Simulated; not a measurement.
# Simulated STM of V monolayer on Mg(0001), started ferromagnetic, part 2 of 2

Wanted: filled- and empty-state images of V monolayer on Mg(0001), started ferromagnetic.

Plane-wave DFT, PBE, built-in PAW (the session's first sound run).

So far, work function, upper face (eV): step 2 (relaxing the slab) 3.98.

In doubt: warnings of the run leave room for a lower electronic state, so energies may not be the lowest and differences between runs may mislead.

**3. Band densities for the images (continued)**

Band density in the ca plane at fractional y = 0.000, with atoms of Mg and V within 0.2 Å of it.

Values in Å⁻³, 9 rows by 16 columns, each cell a mean:
```
0.00 0.01 0.00 0.00 0.00 0.01 0.00 0.00 0.06 0.18 0.01 0.00 0.00 0.00 0.00 0.00
0.00 0.00 0.00 0.00 0.00 0.00 0.00 0.00 0.01 0.01 0.01 0.00 0.00 0.00 0.00 0.00
0.00 0.00 0.00 0.00 0.00 0.00 0.00 0.00 0.01 0.01 0.00 0.00 0.00 0.00 0.00 0.00
0.00 0.01 0.00 0.00 0.00 0.01 0.00 0.00 0.05 0.11 0.01 0.00 0.00 0.00 0.00 0.00
0.00 0.01 0.01 0.00 0.00 0.01 0.00 0.00 0.08 0.33 0.01 0.00 0.00 0.00 0.00 0.00
0.00 0.00 0.00 0.00 0.00 0.00 0.00 0.00 0.03 0.05 0.01 0.00 0.00 0.00 0.00 0.00
0.00 0.00 0.00 0.00 0.00 0.00 0.00 0.00 0.01 0.01 0.00 0.00 0.00 0.00 0.00 0.00
0.00 0.00 0.00 0.00 0.00 0.00 0.00 0.00 0.02 0.03 0.01 0.00 0.00 0.00 0.00 0.00
0.00 0.01 0.01 0.00 0.00 0.01 0.00 0.00 0.08 0.28 0.01 0.00 0.00 0.00 0.00 0.00
```
Columns run along c (16.0 Å, from fractional 0.35 to 0.93 of the cell), rows up along a (6.4 Å). Atoms in or near the plane, at fractional coordinates: Mg at (0.50, 0.00), Mg at (0.50, 0.50), V at (0.68, 0.00), V at (0.68, 0.50).

Band density in the ca plane at fractional y = 0.000, with atoms of Mg and V within 0.2 Å of it.

Ten steps, logarithmic in the rise over the least value, from '0' (0.0 Å⁻³) to '9' (1.4 Å⁻³), each cell a mean:
```
11111111110110111111123589863100000000000000
11111111111001111111122456542100000000000000
11111111111111111111112233322100000000000000
11111111111111111111112222221100000000000000
11111111111111111111112222221100000000000000
11111111111111111111112233332100000000000000
11111111111001111111122456642100000000000000
11111111110110111111123589863100000000000000
11111111110110111111123689963100000000000000
11111111110001111111123578753100000000000000
11111111111111111111112344432100000000000000
11111111111111111111112222221100000000000000
11111111111111111111112222221100000000000000
11111111111111111111112222221100000000000000
11111111111111111111112344432100000000000000
11111111110001111111123577753100000000000000
11111111110110111111123689963100000000000000
```
Columns run along c (16.0 Å, from fractional 0.35 to 0.93 of the cell), rows up along a (6.4 Å). Atoms in or near the plane, at fractional coordinates: Mg at (0.50, 0.00), Mg at (0.50, 0.50), V at (0.68, 0.00), V at (0.68, 0.50).

By hand: a state at energy E under a flat barrier decays with κ = 0.512 √(barrier in eV) Å⁻¹. For the window at +0.2 V the mean barrier is 3.99 − (+0.10) = 3.89 eV, so κ = 1.01 Å⁻¹ for states at the zone centre; the fit gives 1.11 Å⁻¹. It is larger, as for states with momentum along the surface, which decay faster.

Over the biases and setpoints the corrugation runs from 0.0020 to 0.10 Å.

**4. Varying the input**

A run with a changed input: it repeats the earlier run that gave the images with kpoints.mp_grid.grid from [12, 24, 1] to [3, 6, 1]; its output block differs too.

The input, input.yaml:

```yaml
crystal:
  lattice:
    - [6.42, 0.0, 0.0]
    - [1.605, 2.7799415461, 0.0]
    - [0.0, 0.0, 27.42608]
  atoms:
    - { symbol: Mg, position: [0.0, 0.0, 0.3099239848] }
    - { symbol: Mg, position: [0.5, 0.0, 0.3099239848] }
    - { symbol: Mg, position: [0.33333333, 0.66666667, 0.4049619924] }
    - { symbol: Mg, position: [0.83333333, 0.66666667, 0.4049619924] }
    - { symbol: Mg, position: [7.5e-09, -7.5e-09, 0.5013667398] }
    - { symbol: Mg, position: [0.5000000075, -7.5e-09, 0.5013667398] }
    - { symbol: Mg, position: [0.3333333574, 0.6666666426, 0.5980915416] }
    - { symbol: Mg, position: [0.8333333574, 0.6666666426, 0.5980915416] }
    - { symbol: V, position: [2.97e-08, -2.97e-08, 0.6812133861], spin: 3.0 }
    - { symbol: V, position: [0.5000000297, -2.97e-08, 0.6812133861], spin: 3.0 }
magnetization:
  spin_polarized: true
kpoints:
  mp_grid: { grid: [3, 6, 1] }
hamiltonian:
  xc: pbe
scf:
  occupations: { method: fermi_dirac, width: 0.05 }
  convergence: { dr2_threshold: 1.0e-09 }
  n_extra_bands: 22
efield:
  axis: 3
  dipole_correction: true
  ramp_position: 0.97
  ramp_width: 0.06
output:
  band_densities: [{ e_range: [-0.7, 0] }, { e_range: [0, 0.7] }]
  write_potential: true
  write_density: true
  volumetric_format: npy
```

Command:

```console
$ dft run input.yaml --threads 4 --pin off --max-ram 6144MiB --backend cpu --events-out ev --progress --plain --runs-dir out
```

Run time: 26 s. Hardware: 4 threads of Arm Neoverse V1, shared host; peak memory 1.4 GiB.

```csv
quantity,this run,earlier run,difference
"work function, upper face (eV)",4.116,3.988,0.13
"work function, lower face (eV)",3.849,3.753,0.096
dipole along the normal (e·Å),-0.02634,-0.02320,-0.0031
total moment (μB),6.161,6.680,-0.52
decay constant at -0.7 V (Å⁻¹),1.082,1.059,0.023
"corrugation at -0.7 V, setpoint from 3 Å (Å)",0.02945,0.03199,-0.0025
"corrugation at -0.7 V, setpoint from 3 Å, polarised tip (Å)",0.01788,0.04375,-0.026
decay constant at +0.7 V (Å⁻¹),0.9818,0.9919,-0.010
"corrugation at +0.7 V, setpoint from 3 Å (Å)",0.1045,0.08760,0.017
```

What moves beyond 0.01 in its unit (for the dipole 0.5 % and 5e-5 e·Å, for corrugations under 0.1 Å a tenth of their size): dipole along the normal (-0.00314 e·Å), total moment (-0.518 μB), work function, upper face (+0.128 eV), work function, lower face (+0.0963 eV) and corrugation at -0.7 V, setpoint from 3 Å, polarised tip (-0.0259 Å), among others.

The change shows in the results, which are not taken further.

**5. What came out**

| Item | Value |
| --- | --- |
| work function | 3.99 eV |
| filled states, sample bias -0.2 V, setpoint the mean density at 3 Å | corrugation 0.10 Å, highest over V |
| filled states, sample bias -0.2 V, setpoint the mean density at 5 Å | corrugation 0.021 Å, highest over V |
| filled states, sample bias -0.7 V, setpoint the mean density at 3 Å | corrugation 0.032 Å, highest over V |
| filled states, sample bias -0.7 V, setpoint the mean density at 5 Å | corrugation 0.0021 Å, too flat to name a site |
| filled states, sample bias -1.5 V, setpoint the mean density at 3 Å | corrugation 0.0077 Å, too flat to name a site |
| filled states, sample bias -1.5 V, setpoint the mean density at 5 Å | corrugation 0.0049 Å, too flat to name a site |
| empty states, sample bias +0.2 V, setpoint the mean density at 3 Å | corrugation 0.094 Å, highest over V |
| empty states, sample bias +0.2 V, setpoint the mean density at 5 Å | corrugation 0.022 Å, highest over V |
| empty states, sample bias +0.7 V, setpoint the mean density at 3 Å | corrugation 0.088 Å, highest over V |
| empty states, sample bias +0.7 V, setpoint the mean density at 5 Å | corrugation 0.012 Å, highest over V |
| empty states, sample bias +1.5 V, setpoint the mean density at 3 Å | corrugation 0.023 Å, highest over V |
| empty states, sample bias +1.5 V, setpoint the mean density at 5 Å | corrugation 0.0020 Å, too flat to name a site |

In words: The bright spots lie over V in the filled states and over V in the empty states, with corrugations from 0.0020 to 0.10 Å. Between 3 and 5 Å the density falls as exp(−2κz) with κ from 0.89 to 1.12 Å⁻¹, so the current drops by a factor of 5.9 to 9.3 per ångström. A spin-polarised tip changes the corrugation; over all biases run the largest change is from 0.094 to 0.20 Å. The Tersoff-Hamann model takes an s-wave tip and leaves out forces between tip and sample. The in-plane cell was held at the value typed in, not relaxed. The program found another magnetic order that lies lower in at least one run, so the order shown is not the ground state. The program flags that a lower electronic or magnetic state may exist in some of these runs, so differences between them are in doubt.

[Logs are printed without paths, hosts, clocks, repeated set-up lines and the standing remarks that a program may print on its own settings, such as how far it seeks lower states.]

[Hosts, paths, dates, database ids (printed as entryN), source tags and the programs' standing remarks are cut or masked in the printed files.]
